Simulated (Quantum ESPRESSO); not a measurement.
**Sc2AsP (invented, CuAu-ordered zincblende type): deformation potentials from strained cells**

Wanted: volume and shear deformation potentials of Sc2AsP (invented, CuAu-ordered zincblende type), with elastic constants from the same runs. The cell was relaxed beforehand at this level; its volume lies 26.8 % under that of the starting entry.

Method: DFT PBEsol, scalar-relativistic, plane waves, GBRV ultrasoft pseudopotentials, in Quantum ESPRESSO 7.5.

Report form: the programs' logs are mostly left out.

**1. The structure**

The structure is tetragonal, space group P-4m2 (No. 115). The conventional cell has a = 4.219 Å, b = 4.219 Å, c = 5.929 Å, α = 90.00°, β = 90.00°, γ = 90.00°. Nearest to P lie 4 Sc at 2.54 Å. Nearest to As lie 4 Sc at 2.61 Å. Nearest to Sc lie 2 P at 2.54 Å and 2 As at 2.61 Å. Farther neighbours are not listed.

**2. Ground state**

The self-consistent density of the unstrained cell, on which its band runs build.

Contents of scf.in:

```
 &control
    calculation='scf',
    prefix='x',
    outdir='./tmp',
    pseudo_dir='./pseudo',
    tprnfor=.true.,
    tstress=.true.,
 /
 &system
    ibrav=0,
    nat=4,
    ntyp=3,
    ecutwfc=40.0,
    ecutrho=240.0,
    occupations='fixed',
    nbnd=18,
 /
 &electrons
    conv_thr=1.0d-12,
    mixing_beta=0.7,
    electron_maxstep=100,
 /
ATOMIC_SPECIES
 P      30.9738  P.upf
 As     74.9216  As.upf
 Sc     44.9559  Sc.upf
CELL_PARAMETERS angstrom
     4.218539363    0.000000000    0.000000000
     0.000000000    4.218539363    0.000000000
     0.000000000    0.000000000    5.928812734
ATOMIC_POSITIONS crystal
 P      0.000000000   0.000000000   0.000000000
 As     0.500000000   0.500000000   0.500000000
 Sc     0.000000000   0.500000000   0.240185600
 Sc     0.500000000   0.000000000   0.759814400
K_POINTS automatic
 6 6 4 0 0 0
```

Launch:

```
OMP_NUM_THREADS=1 mpirun -n 4 pw.x -nk 4 -in scf.in > scf.out
```

Wall time 19 s (4 MPI ranks of Arm Neoverse V2, shared host); peak memory 0.11 GiB.

This step gave:

| Item | Value |
| --- | --- |
| free energy | -3322.5457 eV |
| energy per atom | -830.6364 eV |
| volume per atom | 26.38 Å³ |
| pressure | -0.066 GPa |
| gap on the ground-state mesh | 1.347 eV |

At this level the gap is 1.35 eV on the k-mesh of the self-consistent run, which can miss the band edges.

**3. Curvature at the band edges**

Central differences along 13 directions give the curvature at each extremum. Two step lengths are used, which the caption names.

Contents of bands.in:

```
 &control
  verbosity = 'high'
    calculation='bands',
    prefix='x',
    outdir='./tmp',
    pseudo_dir='./pseudo',
 /
 &system
  nbnd = 26
    ibrav=0,
    nat=4,
    ntyp=3,
    ecutwfc=40.0,
    ecutrho=240.0,
    occupations='fixed',
 /
 &electrons
  diago_full_acc = .true.
  diago_thr_init = 1.0d-9
    conv_thr=1.0d-12,
    mixing_beta=0.7,
    electron_maxstep=100,
 /
ATOMIC_SPECIES
 P      30.9738  P.upf
 As     74.9216  As.upf
 Sc     44.9559  Sc.upf
CELL_PARAMETERS angstrom
     4.218539363    0.000000000    0.000000000
     0.000000000    4.218539363    0.000000000
     0.000000000    0.000000000    5.928812734
ATOMIC_POSITIONS crystal
 P      0.000000000   0.000000000   0.000000000
 As     0.500000000   0.500000000   0.500000000
 Sc     0.000000000   0.500000000   0.240185600
 Sc     0.500000000   0.000000000   0.759814400
K_POINTS crystal
 212
  -0.500000000 -0.500000000  0.000000000 1
  -0.473143944 -0.500000000  0.000000000 1
  -0.500000000 -0.473143944  0.000000000 1
  -0.500000000 -0.500000000  0.037743994 1
  -0.481009901 -0.481009901  0.000000000 1
  -0.481009901 -0.518990099  0.000000000 1
  -0.481009901 -0.500000000  0.026689034 1
  -0.481009901 -0.500000000 -0.026689034 1
      [... 204 more points cut here ...]
```

Launch:

```
OMP_NUM_THREADS=1 mpirun -n 4 pw.x -nk 4 -in bands.in > bands.out
```

The job ended after 69 s (4 MPI ranks; peak memory 0.09 GiB; 4.6 min of CPU time).

Numbers from this step:

```
gap                             : 1.347 eV
least direct gap at the extrema : 1.376 eV
```

Principal masses from central differences at 0.008 and 0.03 1/Å; none where several bands meet, where no mass tensor could be fitted or where the gap at the point is too small for a parabola; 0.04 and 0.08 1/Å away from Γ, extrapolated to zero step, since the plane-wave count jumps with k. Band extrema:

| band | point | k1 | k2 | k3 | valleys in the zone | degeneracy | E - E_VBM (eV) | direct gap there (eV) | m1 (m_e) | m2 (m_e) | m3 (m_e) | DOS mass of one valley (m_e) | conductivity mass (m_e) | non-parabolicity (1/eV) |
| --- | --- | --- | --- | --- | --- | --- | --- | --- | --- | --- | --- | --- | --- | --- |
| conduction | M | -0.5 | -0.5 | 0 | 1 | 1 | 1.347 | 1.376 | 2.12 | 2.12 | 2.85 | 2.34 | 2.32 | - |
| conduction | Γ | 0 | 0 | 0 | 1 | 1 | 1.446 | 1.446 | 1.79 | 3.23 | 3.23 | 2.65 | 2.55 | - |
| valence | Γ | 0 | 0 | 0 | 1 | 2 | 0 | 1.446 | - | - | - | - | - | - |
| valence | M | -0.5 | -0.5 | 0 | 1 | 1 | -0.0287 | 1.376 | 1.43 | 1.43 | 2.59 | 1.75 | 1.68 | - |

The refined gap is 1.347 eV, within a few meV of the value on the ground-state mesh.

**4. Ground state of the strained cell: uniform, +1 %**

Uniform scaling of the cell gives the volume potentials and the stiffness against it.

The cell differs from the one that the last finished run ended in (a 4.219 → 4.261 Å, b 4.219 → 4.261 Å, c 5.929 → 5.988 Å).

Contents of relax.in:

```
 &control
    calculation='relax',
    prefix='x',
    outdir='./tmp',
    pseudo_dir='./pseudo',
    tprnfor=.true.,
    tstress=.true.,
    forc_conv_thr=1.5d-04,
    etot_conv_thr=1.0d-06,
    nstep=40,
 /
 &system
    ibrav=0,
    nat=4,
    ntyp=3,
    ecutwfc=40.0,
    ecutrho=240.0,
    occupations='fixed',
    nbnd=18,
 /
 &electrons
    conv_thr=1.0d-10,
    mixing_beta=0.7,
    electron_maxstep=100,
 /
 &ions
 /
ATOMIC_SPECIES
 P      30.9738  P.upf
 As     74.9216  As.upf
 Sc     44.9559  Sc.upf
CELL_PARAMETERS angstrom
     4.260724757    0.000000000    0.000000000
     0.000000000    4.260724757    0.000000000
     0.000000000    0.000000000    5.988100861
ATOMIC_POSITIONS crystal
 P      0.000000000   0.000000000   0.000000000
 As     0.500000000   0.500000000   0.500000000
 Sc     0.000000000   0.500000000   0.240185600
 Sc     0.500000000   0.000000000   0.759814400
K_POINTS automatic
 4 4 4 0 0 0
```

Launch:

```
OMP_NUM_THREADS=1 mpirun -n 4 pw.x -nk 4 -in relax.in > relax.out
```

Run time: 12 s. Hardware: 4 MPI ranks; peak memory 0.16 GiB; 46 s of CPU time.

No atom moved by 0.005 Å in the relaxation.

A gap read on the k-mesh alone can miss the band edges.

**5. Strained cell: uniform, +1 %**

The levels at the band extrema in this cell.

Contents of bands.in:

```
 &control
  verbosity = 'high'
    calculation='bands',
    prefix='x',
    outdir='./tmp',
    pseudo_dir='./pseudo',
 /
 &system
  nbnd = 24
    ibrav=0,
    nat=4,
    ntyp=3,
    ecutwfc=40.0,
    ecutrho=240.0,
    occupations='fixed',
 /
 &electrons
  diago_full_acc = .true.
  diago_thr_init = 1.0d-9
    conv_thr=1.0d-10,
    mixing_beta=0.7,
    electron_maxstep=100,
 /
 ATOMIC_SPECIES
 P      30.9738  P.upf
 As     74.9216  As.upf
 Sc     44.9559  Sc.upf
CELL_PARAMETERS angstrom
     4.260724757    0.000000000    0.000000000
     0.000000000    4.260724757    0.000000000
     0.000000000    0.000000000    5.988100861
ATOMIC_POSITIONS crystal
 P      0.000000000   0.000000000   0.000000000
 As     0.500000000   0.500000000   0.500000000
 Sc     0.000000000   0.500000000   0.240185600
 Sc     0.500000000   0.000000000   0.759814400
K_POINTS crystal
 3
   0.500000000  0.500000000  0.000000000 1
   0.000000000  0.000000000  0.000000000 1
   0.000000000  0.000000000  0.000000000 1
```

Launch:

```
OMP_NUM_THREADS=1 mpirun -n 4 pw.x -nk 4 -in bands.in > bands.out
```

Elapsed: 2.5 s, on 4 MPI ranks; peak memory 0.16 GiB; 9.8 s of CPU time.

From the highest filled level of the list; bands 1 to 16 are filled. Levels at the listed points:

| k1 | k2 | k3 | band 14 (eV) | band 15 (eV) | band 16 (eV) | band 17 (eV) | band 18 (eV) | band 19 (eV) |
| --- | --- | --- | --- | --- | --- | --- | --- | --- |
| 0.5 | 0.5 | 0 | -0.0424 | -0.0385 | -0.0303 | 1.375 | 1.563 | 2.985 |
| 0 | 0 | 0 | -0.5276 | 0 | 0 | 1.472 | 2.728 | 2.775 |
| 0 | 0 | 0 | -0.5276 | 0 | 0 | 1.472 | 2.728 | 2.775 |

**6. Ground state of the strained cell: uniform, -1 %**

The opposite sign, so that central differences cancel the even orders.

The cell differs from the one that the last finished run ended in (a 4.261 → 4.176 Å, b 4.261 → 4.176 Å, c 5.988 → 5.870 Å).

relax.in: that of step 4 with these lines changed.

```diff
@@ -32,5 +32,5 @@
 CELL_PARAMETERS angstrom
-     4.260724757    0.000000000    0.000000000
-     0.000000000    4.260724757    0.000000000
-     0.000000000    0.000000000    5.988100861
+     4.176353969    0.000000000    0.000000000
+     0.000000000    4.176353969    0.000000000
+     0.000000000    0.000000000    5.869524607
 ATOMIC_POSITIONS crystal
```

Launch:

```
OMP_NUM_THREADS=1 mpirun -n 4 pw.x -nk 4 -in relax.in > relax.out
```

Wall time 9.1 s (4 MPI ranks); peak memory 0.16 GiB; 36 s of CPU time.

Hardly anything moved in the relaxation; the energy changed by under 0.2 meV an atom.

**7. Strained cell: uniform, -1 %**

bands.in: that of step 5 with these lines changed.

```diff
@@ -28,5 +28,5 @@
 CELL_PARAMETERS angstrom
-     4.260724757    0.000000000    0.000000000
-     0.000000000    4.260724757    0.000000000
-     0.000000000    0.000000000    5.988100861
+     4.176353969    0.000000000    0.000000000
+     0.000000000    4.176353969    0.000000000
+     0.000000000    0.000000000    5.869524607
 ATOMIC_POSITIONS crystal
```

Launch:

```
OMP_NUM_THREADS=1 mpirun -n 4 pw.x -nk 4 -in bands.in > bands.out
```

Wall time 2.1 s (4 MPI ranks); peak memory 0.16 GiB.

From the highest filled level of the list; bands 1 to 16 are filled. Levels at the listed points:

| k1 | k2 | k3 | band 14 (eV) | band 15 (eV) | band 16 (eV) | band 17 (eV) | band 18 (eV) | band 19 (eV) |
| --- | --- | --- | --- | --- | --- | --- | --- | --- |
| 0.5 | 0.5 | 0 | -0.0386 | -0.0329 | -0.0271 | 1.316 | 1.507 | 3.128 |
| 0 | 0 | 0 | -0.6018 | 0 | 0 | 1.417 | 2.817 | 2.869 |
| 0 | 0 | 0 | -0.6018 | 0 | 0 | 1.417 | 2.817 | 2.869 |

**8. Ground state of the strained cell: along x, +1 %**

A stretch along x gives the potentials and stresses for that axis.

The cell differs from the one that the last finished run ended in (a 4.176 → 4.261 Å, b 4.176 → 4.219 Å, c 5.870 → 5.929 Å).

relax.in: that of step 6 with these lines changed.

```diff
@@ -32,5 +32,5 @@
 CELL_PARAMETERS angstrom
-     4.176353969    0.000000000    0.000000000
-     0.000000000    4.176353969    0.000000000
-     0.000000000    0.000000000    5.869524607
+     4.260724757    0.000000000    0.000000000
+     0.000000000    4.218539363    0.000000000
+     0.000000000    0.000000000    5.928812734
 ATOMIC_POSITIONS crystal
```

Launch:

```
OMP_NUM_THREADS=1 mpirun -n 4 pw.x -nk 4 -in relax.in > relax.out
```

Elapsed: 46 s, on 4 MPI ranks; peak memory 0.16 GiB.

Step by step:

| step | energy less that of the first step (eV) | largest force (eV/Å) |
| --- | --- | --- |
| 1 | 0.0000 | 0.0876 |
| 2 | -0.0005 | 0.0645 |
| 3 | -0.0009 | 0.0392 |
| 4 | -0.0011 | 0.0018 |
| 5 | -0.0011 | 0.0007 |

The relaxation ends 0.3 meV an atom lower, with a largest force of 6.9e-4 eV/Å.

**9. Strained cell: along x, +1 %**

bands.in: that of step 7 with these lines changed.

```diff
@@ -28,10 +28,10 @@
 CELL_PARAMETERS angstrom
-     4.176353969    0.000000000    0.000000000
-     0.000000000    4.176353969    0.000000000
-     0.000000000    0.000000000    5.869524607
+     4.260724757    0.000000000    0.000000000
+     0.000000000    4.218539363    0.000000000
+     0.000000000    0.000000000    5.928812734
 ATOMIC_POSITIONS crystal
- P      0.000000000   0.000000000   0.000000000
- As     0.500000000   0.500000000   0.500000000
- Sc     0.000000000   0.500000000   0.240185600
- Sc     0.500000000   0.000000000   0.759814400
+ P      0.000000000   0.000000000  -0.001112554
+ As     0.500000000   0.500000000   0.498913647
+ Sc     0.000000000   0.500000000   0.241229977
+ Sc     0.500000000   0.000000000   0.760968930
 K_POINTS crystal
```

Launch:

```
OMP_NUM_THREADS=1 mpirun -n 4 pw.x -nk 4 -in bands.in > bands.out
```

Wall time 2.7 s (4 MPI ranks); peak memory 0.16 GiB.

From the highest filled level of the list; bands 1 to 16 are filled. Levels at the listed points:

| k1 | k2 | k3 | band 14 (eV) | band 15 (eV) | band 16 (eV) | band 17 (eV) | band 18 (eV) | band 19 (eV) |
| --- | --- | --- | --- | --- | --- | --- | --- | --- |
| 0.5 | 0.5 | 0 | -0.0546 | -0.0475 | -0.0421 | 1.332 | 1.521 | 2.996 |
| 0 | 0 | 0 | -0.567 | -0.0703 | 0 | 1.441 | 2.727 | 2.795 |
| 0 | 0 | 0 | -0.567 | -0.0703 | 0 | 1.441 | 2.727 | 2.795 |

**10. Ground state of the strained cell: along x, -1 %**

The cell differs from the one that the last finished run ended in (a 4.261 → 4.176 Å).

relax.in: that of step 8 with these lines changed.

```diff
@@ -32,3 +32,3 @@
 CELL_PARAMETERS angstrom
-     4.260724757    0.000000000    0.000000000
+     4.176353969    0.000000000    0.000000000
      0.000000000    4.218539363    0.000000000
```

Launch:

```
OMP_NUM_THREADS=1 mpirun -n 4 pw.x -nk 4 -in relax.in > relax.out
```

Elapsed: 41 s, on 4 MPI ranks; peak memory 0.16 GiB.

Relaxation path:

| step | energy less that of the first step (eV) | largest force (eV/Å) |
| --- | --- | --- |
| 1 | 0.0000 | 0.0978 |
| 2 | -0.0006 | 0.0702 |
| 3 | -0.0010 | 0.0397 |
| 4 | -0.0012 | 0.0010 |
| 5 | -0.0012 | 0.0008 |

The relaxed structure:

```cif
data_structure
_symmetry_space_group_name_H-M 'P 1'
_symmetry_Int_Tables_number 1
_cell_length_a 4.1764
_cell_length_b 4.2185
_cell_length_c 5.9288
_cell_angle_alpha 90.000
_cell_angle_beta 90.000
_cell_angle_gamma 90.000
_cell_volume 104.45
loop_
_atom_site_label
_atom_site_type_symbol
_atom_site_fract_x
_atom_site_fract_y
_atom_site_fract_z
_atom_site_occupancy
P1 P 0.00000 0.00000 0.00113 1
As2 As 0.50000 0.50000 0.50110 1
Sc3 Sc 0.00000 0.50000 0.23915 1
Sc4 Sc 0.50000 0.00000 0.75862 1
```

The relaxation ends 0.3 meV an atom lower, with a largest force of 7.9e-4 eV/Å.

**11. Strained cell: along x, -1 %**

bands.in: that of step 9 with these lines changed.

```diff
@@ -28,3 +28,3 @@
 CELL_PARAMETERS angstrom
-     4.260724757    0.000000000    0.000000000
+     4.176353969    0.000000000    0.000000000
      0.000000000    4.218539363    0.000000000
@@ -32,6 +32,6 @@
 ATOMIC_POSITIONS crystal
- P      0.000000000   0.000000000  -0.001112554
- As     0.500000000   0.500000000   0.498913647
- Sc     0.000000000   0.500000000   0.241229977
- Sc     0.500000000   0.000000000   0.760968930
+ P      0.000000000   0.000000000   0.001135047
+ As     0.500000000   0.500000000   0.501098520
+ Sc     0.000000000   0.500000000   0.239147208
+ Sc     0.500000000   0.000000000   0.758619225
 K_POINTS crystal
```

Launch:

```
OMP_NUM_THREADS=1 mpirun -n 4 pw.x -nk 4 -in bands.in > bands.out
```

Wall time 2.5 s (4 MPI ranks); peak memory 0.16 GiB; 9.4 s of CPU time.

From the highest filled level of the list; bands 1 to 16 are filled. Levels at the listed points:

| k1 | k2 | k3 | band 14 (eV) | band 15 (eV) | band 16 (eV) | band 17 (eV) | band 18 (eV) | band 19 (eV) |
| --- | --- | --- | --- | --- | --- | --- | --- | --- |
| 0.5 | 0.5 | 0 | -0.098 | -0.0896 | -0.0891 | 1.291 | 1.481 | 3.022 |
| 0 | 0 | 0 | -0.6319 | -0.0737 | 0 | 1.377 | 2.749 | 2.777 |
| 0 | 0 | 0 | -0.6319 | -0.0737 | 0 | 1.377 | 2.749 | 2.777 |

**12. Ground state of the strained cell: along z, +1 %**

A stretch along z gives the potentials and stresses for that axis.

The cell differs from the one that the last finished run ended in (a 4.176 → 4.219 Å, c 5.929 → 5.988 Å).

relax.in: that of step 10 with these lines changed.

```diff
@@ -32,5 +32,5 @@
 CELL_PARAMETERS angstrom
-     4.176353969    0.000000000    0.000000000
+     4.218539363    0.000000000    0.000000000
      0.000000000    4.218539363    0.000000000
-     0.000000000    0.000000000    5.928812734
+     0.000000000    0.000000000    5.988100861
 ATOMIC_POSITIONS crystal
```

Launch:

```
OMP_NUM_THREADS=1 mpirun -n 4 pw.x -nk 4 -in relax.in > relax.out
```

Elapsed: 25 s, on 4 MPI ranks; peak memory 0.16 GiB.

**13. Strained cell: along z, +1 %**

bands.in: that of step 11 with these lines changed.

```diff
@@ -28,10 +28,10 @@
 CELL_PARAMETERS angstrom
-     4.176353969    0.000000000    0.000000000
+     4.218539363    0.000000000    0.000000000
      0.000000000    4.218539363    0.000000000
-     0.000000000    0.000000000    5.928812734
+     0.000000000    0.000000000    5.988100861
 ATOMIC_POSITIONS crystal
- P      0.000000000   0.000000000   0.001135047
- As     0.500000000   0.500000000   0.501098520
- Sc     0.000000000   0.500000000   0.239147208
- Sc     0.500000000   0.000000000   0.758619225
+ P      0.000000000   0.000000000   0.000000000
+ As     0.500000000   0.500000000   0.500000000
+ Sc     0.000000000   0.500000000   0.240344056
+ Sc     0.500000000   0.000000000   0.759655944
 K_POINTS crystal
```

Launch:

```
OMP_NUM_THREADS=1 mpirun -n 4 pw.x -nk 4 -in bands.in > bands.out
```

The job ended after 2.4 s (4 MPI ranks; peak memory 0.16 GiB).

From the highest filled level of the list; bands 1 to 16 are filled. Levels at the listed points:

| k1 | k2 | k3 | band 14 (eV) | band 15 (eV) | band 16 (eV) | band 17 (eV) | band 18 (eV) | band 19 (eV) |
| --- | --- | --- | --- | --- | --- | --- | --- | --- |
| 0.5 | 0.5 | 0 | -0.0754 | -0.0754 | -0.0749 | 1.338 | 1.527 | 3.012 |
| 0 | 0 | 0 | -0.5887 | 0 | 0 | 1.412 | 2.753 | 2.76 |
| 0 | 0 | 0 | -0.5887 | 0 | 0 | 1.412 | 2.753 | 2.76 |

(Continued in part 2 of 2.)

[Launcher and loader lines and one remark on files are left out of these logs.]

[Logs are printed without paths, hosts, clocks, repeated set-up lines and the standing remarks that a program may print on its own settings, such as how far it seeks lower states.]

[Hosts, paths, dates, database ids (printed as entryN), source tags and the programs' standing remarks are cut or masked in the printed files.]
